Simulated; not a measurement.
**Ni(111) with 4 layers of random Ni-Fe, 2x2: scattering by chemical disorder**

How strongly does chemical disorder scatter in Ni(111) with 4 layers of random Ni-Fe, 2x2?

Calculated with an electronic-structure code; plane-wave DFT, PBE, PAW files, collinear spin; ballistic transport by layer matching (Landauer), zero bias; PAW set soft_1.

### 1. The structure

The cell holds 40 atoms: 28 Ni and 12 Fe. Its edges and angles: a = 4.984 Å, b = 4.984 Å, c = 20.397 Å, α = 93.5°, β = 86.5°, γ = 120.0°. It derives from Ni. Regions: lead, 24 atoms (24 Ni); scattering region, 16 atoms (12 Fe and 4 Ni). The structure is stacked along c, and the current runs across the ab planes.

### 2. With 4 alloy layers

In 4 layers a share of 0.75 of the sites is given to Fe at random. The layers about the cell's end stay perfect and serve as the lead. Disorder leaves little or no symmetry, which makes such runs dear. Energies from -0.05 to 0.05 eV in steps of 0.05 eV are too few for the program's thermal sum, so it prints no conductance; for a metal the transmission near the Fermi level serves, at a fraction of the cost.

input.yaml reads:

```yaml
crystal:
  lattice:
    - [4.9836885938, 0.0, 0.0]
    - [-2.4918442969, 4.3160009268, 0.0]
    - [1.2459221485, -0.7193334878, 20.3458234862]
  atoms:
    - { symbol: Ni, position: [0.9916666667, 0.0083333333, 0.05], spin: 1.0 }
    - { symbol: Ni, position: [0.9916666667, 0.5083333333, 0.05], spin: 1.0 }
    - { symbol: Ni, position: [0.4916666667, 0.0083333333, 0.05], spin: 1.0 }
    - { symbol: Ni, position: [0.4916666667, 0.5083333333, 0.05], spin: 1.0 }
    - { symbol: Ni, position: [0.1416666667, 0.3583333333, 0.15], spin: 1.0 }
    - { symbol: Ni, position: [0.1416666667, 0.8583333333, 0.15], spin: 1.0 }
    - { symbol: Ni, position: [0.6416666667, 0.3583333333, 0.15], spin: 1.0 }
    - { symbol: Ni, position: [0.6416666667, 0.8583333333, 0.15], spin: 1.0 }
    - { symbol: Ni, position: [0.2916666667, 0.2083333333, 0.25], spin: 1.0 }
    - { symbol: Ni, position: [0.2916666667, 0.7083333333, 0.25], spin: 1.0 }
    - { symbol: Ni, position: [0.7916666667, 0.2083333333, 0.25], spin: 1.0 }
    - { symbol: Ni, position: [0.7916666667, 0.7083333333, 0.25], spin: 1.0 }
    - { symbol: Fe, position: [0.9416666667, 0.0583333333, 0.35], spin: 3.0 }
    - { symbol: Ni, position: [0.9416666667, 0.5583333333, 0.35], spin: 1.0 }
    - { symbol: Fe, position: [0.4416666667, 0.0583333333, 0.35], spin: 3.0 }
    - { symbol: Fe, position: [0.4416666667, 0.5583333333, 0.35], spin: 3.0 }
    - { symbol: Fe, position: [0.0916666667, 0.4083333333, 0.45], spin: 3.0 }
    - { symbol: Ni, position: [0.0916666667, 0.9083333333, 0.45], spin: 1.0 }
    - { symbol: Fe, position: [0.5916666667, 0.4083333333, 0.45], spin: 3.0 }
    - { symbol: Fe, position: [0.5916666667, 0.9083333333, 0.45], spin: 3.0 }
    - { symbol: Fe, position: [0.2416666667, 0.2583333333, 0.55], spin: 3.0 }
    - { symbol: Fe, position: [0.2416666667, 0.7583333333, 0.55], spin: 3.0 }
    - { symbol: Ni, position: [0.7416666667, 0.2583333333, 0.55], spin: 1.0 }
    - { symbol: Fe, position: [0.7416666667, 0.7583333333, 0.55], spin: 3.0 }
    - { symbol: Fe, position: [0.8916666667, 0.1083333333, 0.65], spin: 3.0 }
    - { symbol: Fe, position: [0.8916666667, 0.6083333333, 0.65], spin: 3.0 }
    - { symbol: Ni, position: [0.3916666667, 0.1083333333, 0.65], spin: 1.0 }
    - { symbol: Fe, position: [0.3916666667, 0.6083333333, 0.65], spin: 3.0 }
    - { symbol: Ni, position: [0.0416666667, 0.4583333333, 0.75], spin: 1.0 }
    - { symbol: Ni, position: [0.0416666667, 0.9583333333, 0.75], spin: 1.0 }
    - { symbol: Ni, position: [0.5416666667, 0.4583333333, 0.75], spin: 1.0 }
    - { symbol: Ni, position: [0.5416666667, 0.9583333333, 0.75], spin: 1.0 }
    - { symbol: Ni, position: [0.1916666667, 0.3083333333, 0.85], spin: 1.0 }
    - { symbol: Ni, position: [0.1916666667, 0.8083333333, 0.85], spin: 1.0 }
    - { symbol: Ni, position: [0.6916666667, 0.3083333333, 0.85], spin: 1.0 }
    - { symbol: Ni, position: [0.6916666667, 0.8083333333, 0.85], spin: 1.0 }
    - { symbol: Ni, position: [0.8416666667, 0.1583333333, 0.95], spin: 1.0 }
    - { symbol: Ni, position: [0.8416666667, 0.6583333333, 0.95], spin: 1.0 }
    - { symbol: Ni, position: [0.3416666667, 0.1583333333, 0.95], spin: 1.0 }
    - { symbol: Ni, position: [0.3416666667, 0.6583333333, 0.95], spin: 1.0 }
magnetization:
  spin_polarized: true
kpoints:
  mp_grid: { grid: [5, 5, 1] }
hamiltonian:
  xc: pbe
  pseudopotentials: { kind: paw, paw: { folder: soft_1 } }
scf:
  occupations: { method: fermi_dirac, width: 0.1 }
output:
  transmission:
    leads: [[0, 4]]
    kmesh: [10, 10]
    e_range: [-0.05, 0.05]
    de: 0.05
  write_potential: true
  write_density: true
  volumetric_format: npy
```

On the command line:

```console
> dft run input.yaml --threads 8 --pin off --max-ram 15360MiB --backend cpu --events-out ev --progress --plain --runs-dir out
```

Numbers of over 12 decimals in the logs are rounded to 6 here.

Log:

```text
Engine: dft, x86_64-unknown-linux-gnu
Pseudopotentials: kind: paw
Pseudopotential: Ni, paw, valence charge 18, recommended cutoff 420 eV (normal), soft_1/Ni.paw
Pseudopotential: Fe, paw, valence charge 16, recommended cutoff 420 eV (normal), soft_1/Fe.paw
Functional definition: PBE
  parameter kappa = 0.804
  parameter beta = 0.066725
  exchange = pbe_x(kappa = kappa, mu = beta*pi^2/3)
  correlation = pbe_c(beta = beta)
Crystal: 40 atoms, lattice volume = 437.631 Å³
Basis set: ecut = 420 eV, 8543 PW (Γ)
Bands: 456, of which v1, the nominal top of the filled ones, is band 348 counted from 1 (347 counted from 0)
Symmetry: 2 space group operations
Space group: C2 (ITA 5), of the structure as read, at distance tolerance 7.6e-5 Å
Magnetic group: BNS 5.13 (UNI 20), of the structure as read, at distance tolerance 7.6e-5 Å
k-points: 9 of 25 (time reversal used)
Non-local potential: Ni, projectors of the file, l = 0: 3, l = 1: 2, l = 2: 3, l = 3: 1
Non-local potential: Fe, projectors of the file, l = 0: 3, l = 1: 2, l = 2: 3, l = 3: 1
PAW form: soft (Blöchl's): semilocal exchange-correlation on the pseudo side does not see the compensation charge
PAW one-centre angular grid: Ni, 590 points (default); XC on 64 Gauss nodes
PAW one-centre angular grid: Fe, 590 points (default); XC on 64 Gauss nodes
Initial density: superposition of atomic densities (chi_scale 0.1, normalization cell)
Starting moments: Σ|m| = 64 μB on 40 of 40 sites
Initial wavefunctions: pseudopotential atomic-orbital guess
Functional: x = pbe(κ = 0.804, μ = 0.219515), c = pbe(β = 0.066725)
SCF iter   1: F=—  HF=-217261.297461 eV  |F-HF|=—  |Δ(HF+E_count)|=         —  Δρ=9.14e-2 (↑9.14e-2 ↓5.90e-2)  dr2=5.13e1  dr2_m=1.21e1  M=46.602 μB ∫|m|=48.683 μB  β_m=0.30  ethr=3.10e-3  ⟨swp⟩=4.9  Hψ=25396  notcnv=0  defer=375
Mixer restart at iter 1: flushing history
preconditioner: auto → Kerker (q_TF=auto, 2.948 Å⁻¹)  [metal: Δε(μ)=0.005 eV  Ē_g=8.619 eV  σ=0.100 eV  W_gap=0.01  n_scr=194 (ndim 8)  ℏωp=34.4 eV  f_vac=0.000  D(μ)=58.54/eV (n_scr^D=862)]
spin=Collinear: Kerker preconditioning applied to the charge; magnetization (m = ρ↑ − ρ↓) channel mixes plain (no charge-response kernel on spin).
SCF iter   2: F=—  HF=-217251.998255 eV  |F-HF|=—  |Δ(HF+E_count)|=    9.30e0  Δρ=1.89e-2 (↑1.59e-2 ↓1.89e-2)  dr2=2.15e1  dr2_m=6.94e-1  M=50.714 μB ∫|m|=53.170 μB  β_m=0.33  ethr=3.10e-3  ⟨swp⟩=2.6  Hψ=12692  notcnv=0  defer=1087
SCF iter   3: F=—  HF=-217262.539198 eV  |F-HF|=—  |Δ(HF+E_count)|=    1.05e1  Δρ=1.42e-2 (↑8.83e-3 ↓1.42e-2)  dr2=1.63e1  dr2_m=3.12e-1  M=50.394 μB ∫|m|=53.284 μB  β_m=0.59  ethr=3.08e-3  ⟨swp⟩=2.0  Hψ=8708  notcnv=0  defer=1086
SCF iter   4: F=—  HF=-217275.828858 eV  |F-HF|=—  |Δ(HF+E_count)|=    1.33e1  Δρ=2.33e-2 (↑1.05e-2 ↓2.33e-2)  dr2=4.79e0  dr2_m=3.62e-1  M=48.058 μB ∫|m|=51.597 μB  β_m=0.73  ethr=2.35e-3  ⟨swp⟩=2.2  Hψ=8754  notcnv=0  defer=1087
SCF iter   5: F=—  HF=-217279.202706 eV  |F-HF|=—  |Δ(HF+E_count)|=    3.37e0  Δρ=2.23e-2 (↑2.23e-2 ↓2.22e-2)  dr2=6.87e0  dr2_m=3.72e-1  M=47.907 μB ∫|m|=51.719 μB  β_m=0.58  ethr=6.89e-4  ⟨swp⟩=3.0  Hψ=16567  notcnv=0  defer=1140
SCF iter   6: F=—  HF=-217278.384376 eV  |F-HF|=—  |Δ(HF+E_count)|=   8.18e-1  Δρ=3.43e-3 (↑3.43e-3 ↓3.07e-3)  dr2=4.79e-2  dr2_m=2.31e-2  M=46.348 μB ∫|m|=50.166 μB  β_m=0.75  ethr=6.89e-4  ⟨swp⟩=2.6  Hψ=14365  notcnv=0  defer=1140
SCF iter   7: F=—  HF=-217278.409556 eV  |F-HF|=—  |Δ(HF+E_count)|=   2.52e-2  Δρ=4.07e-3 (↑3.45e-3 ↓4.07e-3)  dr2=1.46e-1  dr2_m=2.62e-2  M=46.543 μB ∫|m|=50.385 μB  β_m=0.75  ethr=6.88e-6  ⟨swp⟩=2.0  Hψ=15752  notcnv=0  defer=1146
SCF iter   8: F=—  HF=-217278.398588 eV  |F-HF|=—  |Δ(HF+E_count)|=   1.10e-2  Δρ=2.94e-3 (↑2.94e-3 ↓2.63e-3)  dr2=1.47e-1  dr2_m=5.82e-3  M=46.705 μB ∫|m|=50.563 μB  β_m=0.60  ethr=6.88e-6  ⟨swp⟩=2.0  Hψ=15330  notcnv=0  defer=1146
SCF iter   9: F=—  HF=-217278.395115 eV  |F-HF|=—  |Δ(HF+E_count)|=   3.47e-3  Δρ=7.66e-4 (↑5.50e-4 ↓7.66e-4)  dr2=4.47e-3  dr2_m=3.52e-4  M=46.479 μB ∫|m|=50.338 μB  β_m=0.63  ethr=6.88e-6  ⟨swp⟩=2.0  Hψ=15232  notcnv=0  defer=1140
[...]
SCF iter  15: F=—  HF=-217278.396041 eV  |F-HF|=—  |Δ(HF+E_count)|=   2.56e-6  Δρ=3.28e-5 (↑1.62e-5 ↓3.28e-5)  dr2=1.73e-5  dr2_m=1.20e-6  M=46.434 μB ∫|m|=50.301 μB  β_m=0.57  ethr=1.05e-8  ⟨swp⟩=2.0  Hψ=14409  notcnv=0  defer=1140
SCF iter  16: F=—  HF=-217278.396041 eV  |F-HF|=—  |Δ(HF+E_count)|=   5.05e-7  Δρ=2.80e-5 (↑7.48e-6 ↓2.80e-5)  dr2=2.00e-5  dr2_m=6.20e-7  M=46.434 μB ∫|m|=50.301 μB  β_m=0.79  ethr=2.49e-9  ⟨swp⟩=1.0  Hψ=8208  notcnv=0  defer=1140
SCF iter  17: F=—  HF=-217278.396042 eV  |F-HF|=—  |Δ(HF+E_count)|=   5.35e-7  Δρ=1.91e-5 (↑9.42e-6 ↓1.91e-5)  dr2=1.12e-5  dr2_m=1.92e-7  M=46.435 μB ∫|m|=50.302 μB  β_m=0.65  ethr=2.49e-9  ⟨swp⟩=1.0  Hψ=8208  notcnv=0  defer=1140
SCF iter  18: F=—  HF=-217278.396042 eV  |F-HF|=—  |Δ(HF+E_count)|=   3.61e-7  Δρ=8.41e-6 (↑4.38e-6 ↓8.41e-6)  dr2=3.95e-7  dr2_m=4.93e-8  M=46.435 μB ∫|m|=50.302 μB  β_m=0.72  ethr=1.61e-9  ⟨swp⟩=1.0  Hψ=8208  notcnv=0  defer=1140
SCF iter  19: F=—  HF=-217278.396042 eV  |F-HF|=—  |Δ(HF+E_count)|=   1.17e-7  Δρ=9.65e-6 (↑6.08e-6 ↓9.65e-6)  dr2=7.58e-7  dr2_m=8.41e-8  M=46.436 μB ∫|m|=50.303 μB  β_m=0.72  ethr=5.68e-11  ⟨swp⟩=2.0  Hψ=14409  notcnv=0  defer=1140
SCF iter  20: F=—  HF=-217278.396042 eV  |F-HF|=—  |Δ(HF+E_count)|=   4.12e-8  Δρ=4.49e-6 (↑3.97e-6 ↓4.49e-6)  dr2=3.78e-7  dr2_m=3.04e-8  M=46.436 μB ∫|m|=50.303 μB  β_m=0.65  ethr=5.68e-11  ⟨swp⟩=2.0  Hψ=12251  notcnv=0  defer=1140
SCF iter  21: F=—  HF=-217278.396042 eV  |F-HF|=—  |Δ(HF+E_count)|=   1.38e-8  Δρ=1.89e-6 (↑1.26e-6 ↓1.89e-6)  dr2=4.74e-8  dr2_m=2.29e-9  M=46.436 μB ∫|m|=50.303 μB  β_m=0.66  ethr=5.43e-11  ⟨swp⟩=1.6  Hψ=8335  notcnv=0  defer=1140
SCF iter  22: F=—  HF=-217278.396042 eV  |F-HF|=—  |Δ(HF+E_count)|=   3.87e-9  Δρ=3.60e-6 (↑1.56e-6 ↓3.60e-6)  dr2=2.57e-7  dr2_m=6.82e-9  M=46.436 μB ∫|m|=50.303 μB  β_m=0.58  ethr=6.81e-12  ⟨swp⟩=2.1  Hψ=10842  notcnv=0  defer=1140
SCF iter  23: F=—  HF=-217278.396042 eV  |F-HF|=—  |Δ(HF+E_count)|=   2.27e-9  Δρ=2.81e-6 (↑7.64e-7 ↓2.81e-6)  dr2=2.39e-7  dr2_m=4.78e-9  M=46.436 μB ∫|m|=50.303 μB  β_m=0.47  ethr=6.81e-12  ⟨swp⟩=1.0  Hψ=8208  notcnv=0  defer=1140
SCF iter  24: F=-217278.396042 eV  HF=-217278.396042 eV  |F-HF|=2.81e-8  |Δ(HF+E_count)|=   1.40e-9  Δρ=9.93e-7 (↑2.53e-7 ↓9.93e-7)  dr2=2.84e-8  dr2_m=6.18e-10  M=46.436 μB ∫|m|=50.303 μB  ethr=6.81e-12  ⟨swp⟩=7.2  Hψ=32547  notcnv=0
SCF 1 converged in 24 iterations: F = -217278.396042 eV  dr2 = 2.84e-8
  greatest PAW one-centre occupation: 1.001 electrons in one spin orbital (limit 2), on the Fe atom at site 25 (counted from 0), in its partial waves of l = 1
transmission: 280 of 2704 steps passed
transmission: 544 of 2704 steps passed
[...]
transmission: 2704 of 2704 steps passed
SCF converged after 24 iterations
Magnetization: 46.4359 μB (371.2179 up, 324.7821 down)
Absolute magnetization: 50.3416 μB (∫|ρ↑−ρ↓|, with the PAW one-centre terms)
Spin contamination: 0.8061 ħ² per cell (⟨S²⟩ above its minimum at these occupations)
Per-site moments (μB) at R_I (Å): [(0.701455, 1.027886), (0.691583, 1.027886), (0.701350, 1.027886), (0.700722, 1.027886), (0.674856, 1.027886), (0.665909, 1.027886), (0.674964, 1.027886), (0.701189, 1.027886), (0.689131, 1.027886), (0.716599, 1.027886), (0.715700, 1.027886), (0.714460, 1.027886), (2.511170, 1.027886), (0.691517, 1.027886), (2.511645, 1.027886), (2.454705, 1.027886), (2.288898, 1.027886), (0.652305,  [...]
Free energy (F): -217278.396042 eV
Harris-Foulkes:  -217278.396042 eV  (|F-HF|=2.81e-8)
Internal energy: -217276.570417 eV  (E = F + TS)
E sigma→0 (E₀):  -217277.483229 eV
Entropy (-TS):   -1.825625 eV (-45.641 meV/atom)
Fermi energy:    18.309360 eV
--- Per-component energies (eV) ---
  E_band       = -10507.504481
  E_kinetic    = 13474.741859
  E_local      = -104937.705738  (includes V_loc(G=0)·N_el)
  E_nonlocal   = 184.277160
  E_hartree    = 53602.597873
  E_xc         = -4492.852498
  E_vxc        = -5789.742923  (∫ρ·V_xc dr)
  E_paw        = -62955.854011  (= ΣΔE_a)
  E_vpaw       = -20644.277425  (= ΣTr[D̂ρ^β])
  E_aug_tail   = 0.018080  (compensation charges beyond the density's cutoff)
  E_ewald      = -112151.793141
  E_smearing   = -1.825625  (= −TS)
  E_closure    = 0.000000  (closes the sum)
  Σ components = -217278.396042   (vs F -217278.396042, Δ=0.00e0)
--- Band table (eV; the first three rows and the last of 18) ---
  k-point 0 ↑: bands = [... 344 lower, 17.7662, 17.7692, 17.7732, 17.7880, 17.7917, 17.7925, 17.7961, 17.8037, ... 104 higher]
  k-point 1 ↑: bands = [... 344 lower, 17.6499, 17.6525, 17.6597, 17.6802, 17.6870, 17.6902, 17.7224, 17.7324, ... 104 higher]
  k-point 2 ↑: bands = [... 344 lower, 17.4248, 17.4599, 17.5040, 17.5405, 17.5883, 17.6388, 17.6514, 17.6566, ... 104 higher]
  k-point 8 ↓: bands = [... 344 lower, 18.8594, 18.8890, 18.9555, 18.9767, 19.0214, 19.0759, 19.1976, 19.2085, ... 104 higher]
--- Transmission ---
  basis      : 199 plane waves across, 26 finite elements along
  points     : 52, standing for a mesh of 10 x 10
  energies   : 3 from -0.050000 to 0.050000 eV about the Fermi level, 0.050000 eV apart; the leads are filled to 0.000000 eV, and channels, transmission and decay are at 0.000000 eV
  crystal 0  : Ni4, at the sites [0, 4], period 2.0346 Å, over 12.21 Å; its Hamiltonian steps by up to 17.7 meV
    offset         : up to 0.0000 Å between an atom of the period and one for which it stands
    channels       : 2.490000e0 up, 7.160000e0 down
    conductance    : none, the energies end too early or step too widely for 300 K: set another output.transmission.e_range or a lower de, or, where they end at an eighth of basis.ecutwfc, a higher one
  junction   : crystal 0 to crystal 0, 0.69 to 19.00 Å
    transmission   : 2.195465e0 up, 1.824364e0 down
    conductance    : none, the energies end too early or step too widely for 300 K: set another output.transmission.e_range or a lower de, or, where they end at an eighth of basis.ecutwfc, a higher one
```

It took 7.4 min on 8 threads of Intel Xeon 6975P-C (Granite Rapids), shared host; peak memory 8.4 GiB.

In the SCF lines HF is the Harris–Foulkes energy and dr2 the Hartree energy of the density residual, in eV; the loop may stop once dr2 is under the threshold and the program's other checks hold. Hψ counts applications of the Hamiltonian.

Numbers from this step:

```
free energy                  : -217278.3960 eV
energy at zero smearing      : -217277.4832 eV
Fermi energy                 : 18.31 eV
magnetization                : 46.44 μB
absolute magnetization       : 50.34 μB
cell area                    : 21.51 Å²
transmission, spin up        : 2.195
transmission, spin down      : 1.824
open channels, spin up       : 2.49
open channels, spin down     : 7.16
step of the lead's potential : 17.7 meV
```

Per spin. The transmission, zone mean by energy, zero at the Fermi level:

| energy (eV) | T up | T down |
| --- | --- | --- |
| -0.0500 | 2.11 | 1.73 |
| 0.0000 | 2.20 | 1.82 |
| 0.0500 | 2.21 | 1.71 |

Per spin. The open channels, zone mean by energy, zero at the Fermi level:

| energy (eV) | lead up | lead down |
| --- | --- | --- |
| -0.0500 | 2.49 | 6.5 |
| 0.0000 | 2.49 | 7.16 |
| 0.0500 | 2.49 | 6.98 |

Transmission over k1 and k2. At 0.0000 eV from the Fermi level, spin up.

Ten even steps from '0' (1.60) to '9' (2.96):
```
2029221695
7203322799
7931713976
1237117321
2221191122
1123711732
7679317139
7997223302
2596122920
2277121772
```
Columns: k1 (b1) from -0.5 to 0.4; rows upwards: k2 (b2) from -0.5 to 0.4.

Open channels over k1 and k2. At 0.0000 eV from the Fermi level, spin up.

Values, 10 rows by 10 columns:
```
2.00 2.00 2.00 3.00 2.00 2.00 2.00 3.00 3.00 3.00
3.00 2.00 2.00 3.00 3.00 2.00 2.00 3.00 3.00 3.00
3.00 3.00 3.00 2.00 3.00 2.00 3.00 3.00 3.00 3.00
2.00 2.00 3.00 3.00 2.00 2.00 3.00 3.00 2.00 2.00
2.00 2.00 2.00 2.00 2.00 3.00 2.00 2.00 2.00 2.00
2.00 2.00 2.00 3.00 3.00 2.00 2.00 3.00 3.00 2.00
3.00 3.00 3.00 3.00 3.00 2.00 3.00 2.00 3.00 3.00
3.00 3.00 3.00 3.00 2.00 2.00 3.00 3.00 2.00 2.00
2.00 3.00 3.00 3.00 2.00 2.00 2.00 3.00 2.00 2.00
2.00 2.00 3.00 3.00 2.00 2.00 2.00 3.00 3.00 2.00
```
Columns: k1 (b1) from -0.5 to 0.4; rows upwards: k2 (b2) from -0.5 to 0.4.

Transmission over k1 and k2. At 0.0000 eV from the Fermi level, spin down.

Ten even steps from '0' (1.23) to '9' (3.46):
```
1001111021
3043431102
2133332210
0143993211
0133999331
0112399341
2012233331
3201134340
1120111100
1132000231
```
Columns: k1 (b1) from -0.5 to 0.4; rows upwards: k2 (b2) from -0.5 to 0.4.

Open channels over k1 and k2. At 0.0000 eV from the Fermi level, spin down.

Values, 10 rows by 10 columns:
```
 6.0  6.0  7.0  8.0  7.0  6.0  6.0  6.0 10.0  6.0
 9.0  7.0  6.0  6.0  6.0  6.0  7.0  9.0 10.0 10.0
 9.0  8.0  6.0  7.0  8.0  7.0  6.0  8.0  9.0  6.0
 6.0  7.0  6.0  8.0  8.0  8.0  8.0  6.0  7.0  6.0
 6.0  6.0  6.0  7.0  8.0  8.0  8.0  7.0  6.0  6.0
 6.0  6.0  7.0  6.0  8.0  8.0  8.0  8.0  6.0  7.0
 9.0  6.0  9.0  8.0  6.0  7.0  8.0  7.0  6.0  8.0
 9.0 10.0 10.0  9.0  7.0  6.0  6.0  6.0  6.0  7.0
 6.0  6.0 10.0  6.0  6.0  6.0  7.0  8.0  7.0  6.0
 6.0  6.0  9.0  9.0  6.0  6.0  6.0  9.0  9.0  6.0
```
Columns: k1 (b1) from -0.5 to 0.4; rows upwards: k2 (b2) from -0.5 to 0.4.

Nearest the Fermi level spin up passes 2.20 of 2.49 channels of the lower lead and spin down 1.82 of 7.16.

(Part 1 of 2 ends here.)

[Logs are printed without paths, hosts, clocks, repeated set-up lines and the standing remarks that a program may print on its own settings, such as how far it seeks lower states.]

[Hosts, paths, dates, database ids (printed as entryN), source tags and the programs' standing remarks are cut or masked in the printed files.]
